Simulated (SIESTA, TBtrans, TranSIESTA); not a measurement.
# 5 layers of V in Fe(110), on the host's in-plane sites: electron transport, part 2 of 4

How much does the conductance of 5 layers of V in Fe(110), on the host's in-plane sites change when one lead's moments are turned? The current runs along the third cell vector; the first and last atoms are layers of the leads.

SIESTA 5.4.2, TranSIESTA 5.4.2 and TBtrans 5.4.2; LDA, numerical atomic orbitals (SZP), PseudoDojo norm-conserving files converted to PSML; Green functions with half-infinite leads (the session's first sound run).

So far. Step 2 (One principal layer of the lead): SIESTA lists orbital radii in bohr. The longest on the lead's atoms, 6.52 bohr, is 3.45 Å, so two such orbitals overlap up to 6.90 Å; the nearest atoms of layers two apart are 10.11 Å apart. The projectors of the pseudopotentials let the Hamiltonian reach a little farther than the overlap.

## Step 3: The junction at zero bias, case parallel

This step: LDA, numerical atomic orbitals (SZP), PseudoDojo norm-conserving files converted to PSML; open system by non-equilibrium Green functions (TranSIESTA 5.4.2).

Now the junction itself. A periodic cycle gives a start, then the density is found from Green functions with open boundaries, summed on a complex contour that starts below the deepest valence shell.

Contents of DEV.fdf:

```
SystemLabel DEV
NumberOfAtoms 18
NumberOfSpecies 2
%block ChemicalSpeciesLabel
  1 26 Fe
  2 23 V
%endblock ChemicalSpeciesLabel
LatticeConstant 1.0 Ang
%block LatticeVectors
  2.830000 0.000000 0.000000
  1.415000 2.001112 0.000000
  0.000000 0.000000 37.814831
%endblock LatticeVectors
AtomicCoordinatesFormat Ang
%block AtomicCoordinatesAndAtomicSpecies
  0.000000 0.000000 1.000556 1
  1.415000 0.000000 3.001668 1
  0.000000 0.000000 5.002780 1
  1.415000 0.000000 7.003893 1
  0.000000 0.000000 9.005005 1
  1.415000 0.000000 11.006117 1
  0.000000 0.000000 13.186710 2
  1.415000 0.000000 15.546785 2
  0.000000 0.000000 17.906859 2
  1.415000 0.000000 20.266934 2
  0.000000 0.000000 22.627008 2
  1.415000 0.000000 24.807601 1
  0.000000 0.000000 26.808713 1
  1.415000 0.000000 28.809826 1
  0.000000 0.000000 30.810938 1
  1.415000 0.000000 32.812050 1
  0.000000 0.000000 34.813162 1
  1.415000 0.000000 36.814274 1
%endblock AtomicCoordinatesAndAtomicSpecies
%block DM.InitSpin
  1 2.50
  2 2.50
  3 2.50
  4 2.50
  5 2.50
  6 2.50
  12 2.50
  13 2.50
  14 2.50
  15 2.50
  16 2.50
  17 2.50
  18 2.50
%endblock DM.InitSpin
XC.Functional LDA
XC.Authors PW92
PAO.BasisSize SZP
PAO.EnergyShift 0.01 Ry
PAO.SplitNorm 0.15
Mesh.Cutoff 300 Ry
ElectronicTemperature 300 K
Spin polarized
MaxSCFIterations 200
SCF.MustConverge true
SCF.DM.Tolerance 0.002
SCF.H.Tolerance 0.03 eV
TS.SCF.DM.Tolerance 0.0001
TS.SCF.H.Tolerance 2.205e-04 Ry
SCF.Mixer.Method Pulay
SCF.Mixer.Weight 0.05
SCF.Mixer.History 10
WriteMullikenPop 1
%block kgrid.MonkhorstPack
  10 0 0 0.0
  0 10 0 0.0
  0 0 2 0.0
%endblock kgrid.MonkhorstPack
%block TS.Elecs
  Left
  Right
%endblock TS.Elecs
%block TS.Elec.Left
  HS ELEC.TSHS
  DM-init bulk
  chemical-potential Left
  semi-inf-direction -A3
  electrode-position 1
  bulk true
  Eta 0.0001 eV
  Out-of-core true
  tbt.Out-of-core false
%endblock TS.Elec.Left
%block TS.Elec.Right
  HS ELEC.TSHS
  DM-init bulk
  chemical-potential Right
  semi-inf-direction +A3
  electrode-position end -1
  bulk true
  Eta 0.0001 eV
  Out-of-core true
  tbt.Out-of-core false
%endblock TS.Elec.Right
%block TS.ChemPots
  Left
  Right
%endblock TS.ChemPots
%block TS.ChemPot.Left
  mu V/2
  contour.eq
    begin
      C-Left
      T-Left
    end
%endblock TS.ChemPot.Left
%block TS.Contour.C-Left
  part circle
  from -110.0 eV + V/2 to -10 kT + V/2
  points 40
  method g-legendre
%endblock TS.Contour.C-Left
%block TS.Contour.T-Left
  part tail
  from prev to inf
  points 10
  method g-fermi
%endblock TS.Contour.T-Left
%block TS.ChemPot.Right
  mu -V/2
  contour.eq
    begin
      C-Right
      T-Right
    end
%endblock TS.ChemPot.Right
%block TS.Contour.C-Right
  part circle
  from -110.0 eV - V/2 to -10 kT - V/2
  points 40
  method g-legendre
%endblock TS.Contour.C-Right
%block TS.Contour.T-Right
  part tail
  from prev to inf
  points 10
  method g-fermi
%endblock TS.Contour.T-Right
TS.Elecs.Neglect.Principal true
TS.Contours.Eq.Pole 2.5 eV
%block TS.Contours.nEq
  neq
%endblock TS.Contours.nEq
%block TS.Contour.nEq.neq
  part line
  from -|V|/2 - 5 kT to |V|/2 + 5 kT
  delta 0.02 eV
  method mid-rule
%endblock TS.Contour.nEq.neq
Diag.ParallelOverK true
SaveElectrostaticPotential true
DM.UseSaveDM true
SolutionMethod transiesta
TS.Voltage 0 eV
TS.SCF.dQ.Converge false
TS.Contours.nEq.Eta 0.005 eV
```

Started as:

```sh
$ OMP_NUM_THREADS=1 mpirun -n 4 siesta DEV.fdf > parallel.scf0.out
```

The program printed:

```text
[set-up: chosen lines alone; mixer, timer, moment and ruler lines and repeats of a warning are left out throughout]
                           *  WELCOME TO SIESTA  *
reinit: Reading from file DEV.fdf
reinit: System Label: DEV
Semicore shell(s) with  8 electrons included in the valence for Fe
Semicore shell(s) with  8 electrons included in the valence for V
# WARNING: This information might be incomplete!
siesta: System type = bulk
initatomlists: Number of atoms, orbitals, and projectors:     18   234   324
redata: Spin configuration                          = collinear
redata: Mesh Cutoff                                 =   300.0000 Ry
redata: Max. number of SCF Iter                     =      200
Total number of electrons:   273.000000
siesta: k-grid: Number of k-points = 116
Electrode: Left has very few k-points in the semi-infinite direction, at least 20 is recommended.
ts: Voltage                                         =    0.0000 Volts
ts: Electronic temperature                          =  300.000000 K
ts: Solution method                                 =    BTD
ts:           >> Electrodes <<
ts: >> Left
ts:   Semi-infinite direction for electrode         = negative wrt. E3
ts:   Chemical shift                                =    0.000000 eV
ts:   Electronic temperature                        =  300.000000 K
ts:   Bulk H, S in electrode region                 =    T
ts: >> Right
ts:   Semi-infinite direction for electrode         = positive wrt. E3
ts:   Chemical shift                                =    0.000000 eV
ts:   Electronic temperature                        =  300.000000 K
ts:   Bulk H, S in electrode region                 =    T
ts:            >> Residual contour <<
ts:    Number of poles                              =   16
ts:          >> Equilibrium contour <<
 Left principal cell is perfect!
 Right principal cell is perfect!
Attempting to read DM, EDM from TSDE file... Failed...
Attempting to read DM from file... Failed...
transiesta: Initialization run using siesta
InitMesh: MESH = 30 x 24 x 400 = 288000
InitMesh: Mesh cutoff (required, used) =   300.000   309.241 Ry
[...]
iscf     Eharris(eV)        E_KS(eV)     FreeEng(eV)     dDmax    Ef(eV) dHmax(eV)
   scf:    1   -41980.576614   -50236.090818   -50236.184812  0.898595 -2.950445**********
   scf:    2   632631.401874   156709.379323   156709.322108  7.538468 22.611978**********
   scf:    3  -104934.061543   -28500.996637   -28501.023247  7.549824 -2.526290**********
   scf:    4   -60807.002223   -49813.643282   -49813.691625  0.710925 -1.415672**********
   scf:    5   -55187.295450   -52989.113882   -52989.153038  0.274931 -2.089187810.993645
   scf:    6   -51612.043113   -53891.422772   -53891.460473  0.249266 -3.202235431.448962
   scf:    7   -53900.961660   -53901.135241   -53901.172505  0.012309 -3.224246421.609413
   scf:    8   -54244.208314   -54087.922114   -54087.953048  0.024778 -3.221561304.896748
   scf:    9   -54018.376603   -54268.345766   -54268.389599  0.109891 -3.238856139.497319
   scf:   10   -53373.932019   -53916.900864   -53916.940179  0.090652 -3.359723436.563283
   scf:   11   -52695.774495   -54003.167789   -54003.199470  0.244363 -4.171165371.516976
   scf:   12   -50281.119106   -52469.369779   -52469.429720  0.188518 -5.135327944.741061
   scf:   13   -54874.331679   -54205.394091   -54205.426984  0.222556 -4.981571220.464103
   scf:   14   -54323.789729   -54314.077419   -54314.124846  0.064508 -4.930614 14.181143
   scf:   15   -54291.507818   -54307.759885   -54307.804001  0.023554 -4.914031 56.792339
   scf:   16   -54315.014094   -54314.575210   -54314.622570  0.017347 -5.044337  1.382536
   scf:   17   -54307.414079   -54312.282538   -54312.330167  0.009684 -5.033670 33.180468
   scf:   18   -54314.743622   -54314.600472   -54314.647944  0.008303 -5.011439  1.116573
   scf:   19   -54312.944646   -54314.077799   -54314.124044  0.005831 -5.016697 16.115064
   scf:   20   -54314.734149   -54314.617627   -54314.663882  0.005574 -4.984540  2.337642
   scf:   21   -54314.589921   -54314.620598   -54314.666951  0.001213 -5.014844  1.776938
   scf:   22   -54314.634115   -54314.630950   -54314.677010  0.001904 -5.008549  0.247266
   scf:   23   -54314.583369   -54314.617447   -54314.663149  0.002523 -4.996915  3.073256
   scf:   24   -54314.643408   -54314.632896   -54314.678407  0.000985 -4.993247  1.623586
[... further lines left out ...]
ts-q:   144.762    63.759     0.236    63.759     0.238 -0.550E-02  0.267E+02
ts-scf:    7   -65287.840517   -65287.868327   -65287.868327  0.000728 -4.966592  0.423508
ts-q:   144.767    63.759     0.236    63.759     0.239  0.105E-02  0.267E+02
ts-scf:    8   -65287.994578   -65287.932682   -65287.932682  0.000415 -4.966592  0.351361
ts-q:   144.766    63.759     0.237    63.759     0.239  0.409E-03  0.267E+02
ts-scf:    9   -65287.937685   -65287.935182   -65287.935182  0.000114 -4.966592  0.214051
ts-q:   144.765    63.759     0.237    63.759     0.239 -0.358E-04  0.267E+02
ts-scf:   10   -65287.959946   -65287.947612   -65287.947612  0.000111 -4.966592  0.075333
ts-q:   144.764    63.759     0.237    63.759     0.239 -0.801E-03  0.267E+02
ts-scf:   11   -65287.982217   -65287.965066   -65287.965066  0.000186 -4.966592  0.309452
ts-q:   144.767    63.759     0.237    63.759     0.239  0.916E-03  0.267E+02
ts-scf:   12   -65287.978532   -65287.972222   -65287.972222  0.000327 -4.966592  0.189337
ts-q:   144.766    63.759     0.237    63.759     0.238  0.119E-03  0.267E+02
ts-scf:   13   -65287.991821   -65287.982026   -65287.982026  0.000163 -4.966592  0.027857
ts-q:   144.766    63.759     0.237    63.759     0.239  0.385E-04  0.267E+02
ts-scf:   14   -65287.988050   -65287.985036   -65287.985036  0.000080 -4.966592  0.012008
ts-q:   144.766    63.759     0.237    63.759     0.239  0.105E-03  0.267E+02
ts-scf:   15   -65288.007889   -65287.996463   -65287.996463  0.000466 -4.966592  0.005783
ts-q:   144.766    63.759     0.237    63.759     0.239  0.119E-03  0.267E+02
ts-scf:   16   -65287.995639   -65287.996052   -65287.996052  0.000022 -4.966592  0.003843
ts-q:   144.766    63.759     0.237    63.759     0.239  0.104E-03  0.266E+02
ts-scf:   17   -65287.996842   -65287.996447   -65287.996447  0.000065 -4.966592  0.005668
ts-q:   144.766    63.759     0.237    63.759     0.239  0.675E-04  0.267E+02
ts-scf:   18   -65287.987751   -65287.992098   -65287.992098  0.000051 -4.966592  0.002933
SCF Convergence by DM+H criterion
max |DM_out - DM_in|         :     0.0000512663
max |H_out - H_in|      (eV) :     0.0029329097
     Q(TS) - Q(dev)          :     0.0000675289
SCF cycle converged after 18 iterations
[...]
siesta: E_KS(eV) =           -54314.7015
[...]
Max    0.454548    constrained
[...]
Max    0.454548    constrained
[...]
transiesta: Charge distribution, target =    273.00000
Total charge                  [Q]  :    149.82507    123.17500    273.00007
Device                        [D]  :     77.22013     67.54596
Left                          [E1] :    36.12247     27.63613
Left                 / device [C1] :     0.11812      0.11870
Right                         [E2] :    36.12247     27.63613
Right                / device [C2] :     0.12020      0.11835
Other                         [O]  :      0.12168      0.11973
Excess charge                [dQ]  :  6.75289E-05
[...]
siesta: Final energy (eV):
siesta:  Band Struct. =   -9701.572412
siesta:       Kinetic =   24682.926666
siesta:       Hartree =   33455.988563
siesta:         Edftu =       0.000000
siesta:       Eso     =       0.000000
siesta:    Ext. field =       0.000000
siesta:         Exch. =   -7162.128855
siesta:         Corr. =    -617.375257
siesta:     Bulk bias =       0.000000
siesta:   Exch.-corr. =   -7779.504112
siesta:  Ion-electron =  -93427.250685
siesta:       Ion-ion =  -11246.861980
siesta:       Ekinion =       0.000000
siesta: D3 dispersion =       0.000000
siesta:         Total =  -54314.701549
ts:         E-dN  =       0.000000
ts:     Band Stru =   -5014.970547
ts:       Kinetic =   12082.888754
ts:      Ion-elec =  -91800.503323
ts:         Total =  -65287.992098
siesta:         Fermi =      -4.966592
siesta: Atomic forces (eV/Ang):
siesta:      1   -0.000000   -0.000000    0.001667
siesta:      2   -0.000000    0.000000   -0.006094
siesta:      3   -0.000000   -0.000000   -0.023522
siesta:      4    0.000000    0.000000    0.049404
siesta:      5    0.000000    0.000000    0.019185
siesta:      6   -0.000000   -0.000000    0.454548
siesta:      7    0.000000    0.000000   -0.254503
siesta:      8   -0.000000    0.000000   -0.157544
siesta:      9    0.000000    0.000000   -0.000086
siesta:     10   -0.000000    0.000000    0.156549
siesta:     11    0.000000    0.000000    0.248071
siesta:     12   -0.000000   -0.000000   -0.452945
siesta:     13   -0.000000    0.000000   -0.012785
siesta:     14    0.000000    0.000000   -0.011809
siesta:     15    0.000000    0.000000   -0.026391
siesta:     16   -0.000000   -0.000000    0.003655
siesta:     17    0.000000   -0.000000    0.006682
siesta:     18    0.000000    0.000000   -0.001629
siesta: ----------------------------------------
siesta:    Tot    0.000000   -0.000000   -0.007548
[...]
WARNING: BASIS_ENTHALPY and BASIS_HARRIS_ENTHALPY files are deprecated. They will be removed in future releases.
[...]
Mulliken Atomic Populations:
Atom #   charge [q] valence [e]      Sz [e]  Species
     1    -0.000000   16.000000    2.122072  Fe
     2    -0.000001   16.000001    2.122072  Fe
     3    -0.000194   16.000194    2.122000  Fe
     4     0.002486   15.997514    2.120879  Fe
     5    -0.025229   16.025229    2.156903  Fe
     6     0.021706   15.978294    1.935977  Fe
     7    -0.013115   13.013115   -0.297342  V
     8     0.013242   12.986758   -0.017753  V
     9     0.002142   12.997858    0.001023  V
    10     0.013241   12.986759   -0.017877  V
    11    -0.012981   13.012981   -0.297666  V
    12     0.021962   15.978038    1.934698  Fe
    13    -0.020448   16.020448    2.146699  Fe
    14    -0.004302   16.004302    2.130143  Fe
    15     0.001569   15.998431    2.122045  Fe
    16    -0.000146   16.000146    2.122047  Fe
    17     0.000000   16.000000    2.122073  Fe
    18     0.000000   16.000000    2.122073  Fe
-------------------------------------------
 Total    -0.000068               26.650067
[...]
Job completed
Job completed
```

It took 4.2 min on 4 MPI ranks of Arm Neoverse V2, shared host; peak memory 0.98 GiB.

Numbers from this step:

* orbitals: 234
* excess charge of the open region: 6.75e-5 e

Mulliken moment by atom:

```csv
atom,Mulliken moment (μB)
Fe1,2.12
Fe2,2.12
Fe3,2.12
Fe4,2.12
Fe5,2.16
Fe6,1.94
V7,-0.30
V8,-0.02
V9,0.00
V10,-0.02
V11,-0.30
Fe12,1.93
Fe13,2.15
Fe14,2.13
Fe15,2.12
Fe16,2.12
Fe17,2.12
Fe18,2.12
```

The open region is not held to a fixed charge; it ends 6.8e-5 electron over neutrality, which is small.

(Continued in part 3 of 4.)

[Logs are printed without paths, hosts, clocks, repeated set-up lines and the standing remarks that a program may print on its own settings, such as how far it seeks lower states.]

[Hosts, paths, dates, database ids (printed as entryN), source tags and the programs' standing remarks are cut or masked in the printed files.]

[The hand estimate by Mott's formula is printed only where it lies within 25 % of the full integral.]
